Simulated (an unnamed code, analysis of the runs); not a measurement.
# From contact to tunnelling in a linear Ru-Cl chain, part 3 of 3

How fast does the current decay across a gap in a linear Ru-Cl chain?

unnamed code; DFT PBE, plane waves, PAW; relaxation of a chain's period (the session's first sound run).

So far, conductance of the junction (G₀): step 4 (the open system, stretch of the bond -0.2 Å, k-mesh 1×1×5) 1.38; step 5 (stretch of the bond 0.3 Å) 1.27; step 7 (stretch of the bond 0.7 Å) 0.682; step 8 (stretch of the bond 1.2 Å) 0.216; step 9 (stretch of the bond 1.8 Å) 0.0394.

In doubt: warnings of the run leave room for a lower electronic state, so energies may not be the lowest and differences between runs may mislead.

**10. Conductance and thermopower from T(E)**

This step: Landauer integrals over the computed T(E), interpolated linearly between its energies (analysis of the runs above).

This step gave:

| Item | Value |
| --- | --- |
| conductance at 300 K, interpolated from T(E) | 0.03925 G₀ |
| thermopower at 300 K | 4.398 μV/K |
| Lorenz number over L0 | 0.9110 |

T(E) held rigid; rough near sharp steps of T(E). The conductance at 300 K by shift of the leads' level:

```
shift of the leads' level (eV)  conductance at 300 K (G₀)
                         -1.65                     0.0616
                         -1.55                     0.0663
                         -1.45                     0.0546
                         -1.30                     0.0282
                         -1.20                     0.0194
                         -1.10                     0.0151
                         -1.00                     0.0124
                         -0.90                     0.0106
                         -0.80                    0.00949
                         -0.65                    0.00831
                         -0.55                    0.00818
                         -0.45                     0.0137
                         -0.35                     0.0181
                         -0.25                     0.0265
                         -0.15                     0.0348
                          0.00                     0.0393
                          0.10                     0.0314
                          0.20                     0.0209
                          0.30                     0.0175
                          0.40                     0.0173
                          0.50                     0.0167
                          0.65                     0.0150
                          0.75                     0.0138
                          0.85                     0.0123
                          0.95                     0.0102
                          1.05                    0.00717
                          1.15                    0.00292
                          1.45                     2.8e-4
                          1.55                    0.00448
                          1.65                     0.0128
```

T(E) held rigid; rough near sharp steps of T(E). Thermopower at 300 K against shift of the leads' level:

```
shift of the leads' level (eV)  thermopower at 300 K (μV/K)
                         -1.65                        -15.6
                         -1.55                         4.15
                         -1.45                         23.2
                         -1.30                         32.9
                         -1.20                         22.7
                         -1.10                         16.2
                         -1.00                         12.8
                         -0.90                         9.98
                         -0.80                         6.95
                         -0.65                         6.39
                         -0.55                        -20.0
                         -0.45                        -32.3
                         -0.35                        -17.4
                         -0.25                        -31.0
                         -0.15                        -11.8
                          0.00                         4.40
                          0.10                         26.5
                          0.20                         24.1
                          0.30                         5.08
                          0.40                        0.399
                          0.50                         5.09
                          0.65                         5.14
                          0.75                         7.10
                          0.85                         10.7
                          0.95                         18.0
                          1.05                         37.0
                          1.15                          105
                          1.45                         -350
                          1.55                         -118
                          1.65                        -47.3
```

The two levels move by half the bias each and T(E) is held rigid. The current from the zero-bias T(E) by bias:

```
bias (V)  current from the zero-bias T(E) (μA)
   0.000                                     0
   0.100                                 0.301
   0.200                                 0.581
   0.300                                 0.831
   0.400                                  1.05
   0.500                                  1.24
   0.600                                  1.40
   0.700                                  1.54
   0.800                                  1.67
   0.900                                  1.80
   1.000                                  1.91
   1.100                                  2.01
   1.200                                  2.10
   1.300                                  2.19
   1.400                                  2.28
   1.500                                  2.37
   1.600                                  2.46
   1.700                                  2.55
   1.800                                  2.63
   1.900                                  2.72
   2.000                                  2.80
```

The thermopower is 4.40 μV/K. The Lorenz ratio is 0.91, where the Wiedemann-Franz law gives 1. Moving the level by up to 0.1 eV either way gives -8.4 to 26 μV/K.

**11. Transmission, stretch of the bond 2.5 Å, k-mesh 1×1×5**

This step: DFT PBE, plane waves, PAW; transmission of a junction in a chain (unnamed code).

The bond is now opened by 2.5 Å, the other bonds kept.

The cell differs from the one that the last finished run ended in (c 29.122 → 29.822 Å).

input.yaml reads:

```yaml
crystal:
  lattice:
    - [7.5, 0.0, 0.0]
    - [0.0, 7.5, 0.0]
    - [0.0, 0.0, 29.8217924711]
  atoms:
    - { symbol: Ru, position: [0.5, 0.5, 0.0], spin: 1.95 }
    - { symbol: Cl, position: [0.5, 0.5, 0.076347391], spin: 0.13 }
    - { symbol: Ru, position: [0.5, 0.5, 0.152694781], spin: 1.95 }
    - { symbol: Cl, position: [0.5, 0.5, 0.229042172], spin: 0.13 }
    - { symbol: Ru, position: [0.5, 0.5, 0.305389563], spin: 1.95 }
    - { symbol: Cl, position: [0.5, 0.5, 0.381736953], spin: 0.13 }
    - { symbol: Ru, position: [0.5, 0.5, 0.541915656], spin: 1.95 }
    - { symbol: Cl, position: [0.5, 0.5, 0.618263047], spin: 0.13 }
    - { symbol: Ru, position: [0.5, 0.5, 0.694610437], spin: 1.95 }
    - { symbol: Cl, position: [0.5, 0.5, 0.770957828], spin: 0.13 }
    - { symbol: Ru, position: [0.5, 0.5, 0.847305219], spin: 1.95 }
    - { symbol: Cl, position: [0.5, 0.5, 0.923652609], spin: 0.13 }
magnetization:
  spin_polarized: true
kpoints:
  mp_grid: { grid: [1, 1, 5] }
scf:
  occupations: { method: fermi_dirac, width: 0.05 }
hamiltonian:
  xc: pbe
output:
  transmission:
    e_range: [-2, 2]
    de: 0.035
    kmesh: [1, 1]
    reduced_basis: true
    leads: [[10, 0]]
  dos: { projected: true, e_range: [-4, 3] }
  write_potential: true
  write_density: true
  volumetric_format: npy
```

Started as:

```sh
> dft run input.yaml --threads 4 --pin off --max-ram 8192MiB --backend cpu --events-out ev --progress --plain --runs-dir out
```

It took 86 s on 4 threads of AMD EPYC 9R45, shared host; peak memory 3.6 GiB; 5.4 min of CPU time.

The conductance is 0.00493 G₀, with 0 spin-up and 3 spin-down channels open in the lead. The conductance is 0.13 times that of the last run that gave one. The lead's Hamiltonian steps by 96.2 meV, which the program calls too much for a lead. The largest term of the program's error estimate is 29 %.

**12. Transmission between the leads, stretch of the bond 3.3 Å, k-mesh 1×1×4**

The bond is now opened by 3.3 Å, the other bonds kept.

The cell differs from the one that the last finished run ended in (c 29.822 → 30.622 Å).

input.yaml, the sections that differ from step 11:

```yaml
crystal:
  lattice:
    - [7.5, 0.0, 0.0]
    - [0.0, 7.5, 0.0]
    - [0.0, 0.0, 30.6217924711]
  atoms:
    - { symbol: Ru, position: [0.5, 0.5, 0.0], spin: 1.95 }
    - { symbol: Cl, position: [0.5, 0.5, 0.074352801], spin: 0.13 }
    - { symbol: Ru, position: [0.5, 0.5, 0.148705602], spin: 1.95 }
    - { symbol: Cl, position: [0.5, 0.5, 0.223058403], spin: 0.13 }
    - { symbol: Ru, position: [0.5, 0.5, 0.297411204], spin: 1.95 }
    - { symbol: Cl, position: [0.5, 0.5, 0.371764005], spin: 0.13 }
    - { symbol: Ru, position: [0.5, 0.5, 0.553883195], spin: 1.95 }
    - { symbol: Cl, position: [0.5, 0.5, 0.628235995], spin: 0.13 }
    - { symbol: Ru, position: [0.5, 0.5, 0.702588796], spin: 1.95 }
    - { symbol: Cl, position: [0.5, 0.5, 0.776941597], spin: 0.13 }
    - { symbol: Ru, position: [0.5, 0.5, 0.851294398], spin: 1.95 }
    - { symbol: Cl, position: [0.5, 0.5, 0.925647199], spin: 0.13 }
kpoints:
  mp_grid: { grid: [1, 1, 4] }
# magnetization, scf, hamiltonian, output: as in step 11
```

Wall time 83 s (4 threads); peak memory 3.5 GiB.

The conductance is 4.6e-4 G₀, with 0 spin-up and 3 spin-down channels open in the lead. The conductance is 0.094 times that of the last run that gave one. The lead's Hamiltonian steps by 39.1 meV, which the program calls too much for a lead. The largest term of the program's error estimate is 22 %.

**13. The open system, stretch of the bond 4.2 Å, k-mesh 1×1×4**

The bond is now opened by 4.2 Å, the other bonds kept.

The cell differs from the one that the last finished run ended in (c 30.622 → 31.522 Å).

input.yaml, the sections that differ from step 12:

```yaml
crystal:
  lattice:
    - [7.5, 0.0, 0.0]
    - [0.0, 7.5, 0.0]
    - [0.0, 0.0, 31.5217924711]
  atoms:
    - { symbol: Ru, position: [0.5, 0.5, 0.0], spin: 1.95 }
    - { symbol: Cl, position: [0.5, 0.5, 0.072229904], spin: 0.13 }
    - { symbol: Ru, position: [0.5, 0.5, 0.144459808], spin: 1.95 }
    - { symbol: Cl, position: [0.5, 0.5, 0.216689712], spin: 0.13 }
    - { symbol: Ru, position: [0.5, 0.5, 0.288919615], spin: 1.95 }
    - { symbol: Cl, position: [0.5, 0.5, 0.361149519], spin: 0.13 }
    - { symbol: Ru, position: [0.5, 0.5, 0.566620577], spin: 1.95 }
    - { symbol: Cl, position: [0.5, 0.5, 0.638850481], spin: 0.13 }
    - { symbol: Ru, position: [0.5, 0.5, 0.711080385], spin: 1.95 }
    - { symbol: Cl, position: [0.5, 0.5, 0.783310288], spin: 0.13 }
    - { symbol: Ru, position: [0.5, 0.5, 0.855540192], spin: 1.95 }
    - { symbol: Cl, position: [0.5, 0.5, 0.927770096], spin: 0.13 }
# magnetization, kpoints, scf, hamiltonian, output: as in step 12
```

Run time: 84 s. Hardware: 4 threads; peak memory 3.6 GiB; 5.2 min of CPU time.

The conductance is 3.1e-5 G₀, with 0 spin-up and 3 spin-down channels open in the lead. The conductance is 0.068 times that of the last run that gave one. The lead's Hamiltonian steps by 99.8 meV, which the program calls too much for a lead. The largest term of the program's error estimate is 84 %.

**14. Comparing the runs**

Times are for 4 threads of AMD EPYC 9R45, shared host. Results by setting:

```
no.  stretch of the bond (Å)  conductance at 300 K (G₀)  time  memory (GiB)
  1                     -0.2                      1.375  55 s           3.3
  2                      0.3                      1.269  64 s           3.4
  3                      0.7                     0.6824  62 s           3.4
  4                      1.2                     0.2159  77 s           3.4
  5                      1.8                    0.03937  96 s           3.5
  6                      2.5                   0.004928  86 s           3.6
  7                      3.3                    4.63e-4  83 s           3.5
  8                      4.2                    3.14e-5  84 s           3.6
```

The runs together, line spin up. Table of transmission, spin up by energy, zero at the Fermi level:

```
energy (eV)   -0.2    0.3     1.2     1.8      3.3     4.2
    -2.0000   1.89   1.64  0.0913  0.0102   6.5e-5  3.4e-6
    -1.7550   2.91   2.80   0.533  0.0814   7.7e-4  4.9e-5
    -1.6850   2.92   2.82   0.657   0.116  0.00125  8.2e-5
    -1.6150   2.92   2.81   0.701   0.134  0.00151  9.9e-5
    -1.5800   2.92   2.80   0.699   0.138  0.00157  1.0e-4
    -1.5100   2.91   2.76   0.650   0.131  0.00146  9.1e-5
    -1.2650   2.82   2.52   0.267  0.0467   5.6e-4  4.3e-5
    -0.9850   2.06   1.61   0.126  0.0240   3.5e-4  2.7e-5
    -0.7400   1.61   1.26  0.0959  0.0180   2.5e-4  1.9e-5
    -0.4950   1.33   1.01  0.0643  0.0121   1.8e-4  1.4e-5
    -0.2500      0      0       0       0        0       0
    -0.0050      0      0       0       0        0       0
     0.2400      0      0       0       0        0       0
     0.4850      0      0       0       0        0       0
     0.7650      0      0       0       0        0       0
     1.0100      0      0       0       0        0       0
     1.2550      0      0       0       0        0       0
     1.5000      0      0       0       0        0       0
     1.7450  0.761  0.630   0.103  0.0410  0.00405  8.9e-4
```

**15. The trend**

This step: exponential fit of the tunnelling conductance (analysis of the runs above).

A straight line through the logarithm tests for exponential decay.

Conductance of the junction against stretch of one bond:

```
stretch of one bond (Å)  conductance of the junction (G₀)
                  1.800                            0.0394
                  2.500                           0.00493
                  3.300                            4.6e-4
                  4.200                            3.1e-5
```

Least-squares line through the logarithm of the conductance of the junction (ln values against stretch of one bond). The fit:

```
slope  intercept  r.m.s. residual  points
-2.97      2.115         0.006257       4
```

By hand, from the two widest gaps: β = ln(4.6e-4 / 3.1e-5) / 0.9 Å = 2.99 per Å. With G ∝ exp(−2κd), κ = 1.494 Å⁻¹, and a flat barrier of ħ²κ²/2m = 3.81 eV·Å² × κ² = 8.51 eV would give it.

**16. The same system on other settings**

This step: DFT PBE, plane waves, PAW; transmission of a junction in a chain; changed: kpoints.mp_grid = "mp_gri", scf.max_iter = 80 (unnamed code).

The input of the transmission run (1.2 Å) is made doubtful on purpose.

input.yaml, the sections that differ from step 13:

```yaml
crystal:
  lattice:
    - [7.5, 0.0, 0.0]
    - [0.0, 7.5, 0.0]
    - [0.0, 0.0, 28.5217924711]
  atoms:
    - { symbol: Ru, position: [0.5, 0.5, 0.0], spin: 1.95 }
    - { symbol: Cl, position: [0.5, 0.5, 0.079827242], spin: 0.13 }
    - { symbol: Ru, position: [0.5, 0.5, 0.159654485], spin: 1.95 }
    - { symbol: Cl, position: [0.5, 0.5, 0.239481727], spin: 0.13 }
    - { symbol: Ru, position: [0.5, 0.5, 0.319308969], spin: 1.95 }
    - { symbol: Cl, position: [0.5, 0.5, 0.399136212], spin: 0.13 }
    - { symbol: Ru, position: [0.5, 0.5, 0.521036546], spin: 1.95 }
    - { symbol: Cl, position: [0.5, 0.5, 0.600863788], spin: 0.13 }
    - { symbol: Ru, position: [0.5, 0.5, 0.680691031], spin: 1.95 }
    - { symbol: Cl, position: [0.5, 0.5, 0.760518273], spin: 0.13 }
    - { symbol: Ru, position: [0.5, 0.5, 0.840345515], spin: 1.95 }
    - { symbol: Cl, position: [0.5, 0.5, 0.920172758], spin: 0.13 }
kpoints:
  mp_gri: { grid: [1, 1, 5] }
scf:
  occupations: { method: fermi_dirac, width: 0.05 }
  max_iter: 80
# magnetization, hamiltonian, output: as in step 13
```

Wall time 0.02 s (4 threads); peak memory 0.03 GiB.

The input was rejected at the start.

The program's message: “Error: YAML parse error: error: line 22 column 3: unknown field `mp_gri`, expected one of mp_grid, list, band_path, initial_grid, further_shifts”

A key was misspelt on purpose.

**17. What came out**

| Property | Result |
| --- | --- |
| conductance, bond stretched by -0.2 Å | 1.38 G₀ |
| conductance, bond stretched by 0.3 Å | 1.27 G₀ |
| conductance, bond stretched by 0.7 Å | 0.682 G₀ |
| conductance, bond stretched by 1.2 Å | 0.216 G₀ |
| conductance, bond stretched by 1.8 Å | 0.0394 G₀ |
| conductance, bond stretched by 2.5 Å | 0.00493 G₀ |
| conductance, bond stretched by 3.3 Å | 4.6e-4 G₀ |
| conductance, bond stretched by 4.2 Å | 3.1e-5 G₀ |
| mean slope of −ln G over the 4 widest gaps | 2.97 per Å, one decade in 0.78 Å |

What this shows: The conductance falls from 1.38 G₀ to 3.1e-5 G₀ as the bond goes from -0.2 to 4.2 Å of stretch. If the last points tunnel through a flat barrier, the slope of 2.97 per Å, fitted over the 4 widest gaps, answers to an apparent barrier of 8.4 eV; this is no work function, since the chain's confinement and orbital character enter. The other bonds were kept at the relaxed length, so the jump to contact of a real chain is absent. Transport is coherent and elastic here: the atoms are frozen, so scattering by vibrations plays no part. No search over magnetic orders was made; another may lie lower. In 7 runs the program finds the step of the lead's Hamiltonian too large, so longer leads may change the transmission. One term of the program's error estimate for a conductance, of a junction or of the perfect wire, reaches 84 % in this session. The program warns that another magnetic order came up in at least one run, so relaxation and transmission may not share one magnetic state, and it may not be the lowest.

[Logs are printed without paths, hosts, clocks, repeated set-up lines and the standing remarks that a program may print on its own settings, such as how far it seeks lower states.]

[Hosts, paths, dates, database ids (printed as entryN), source tags and the programs' standing remarks are cut or masked in the printed files.]
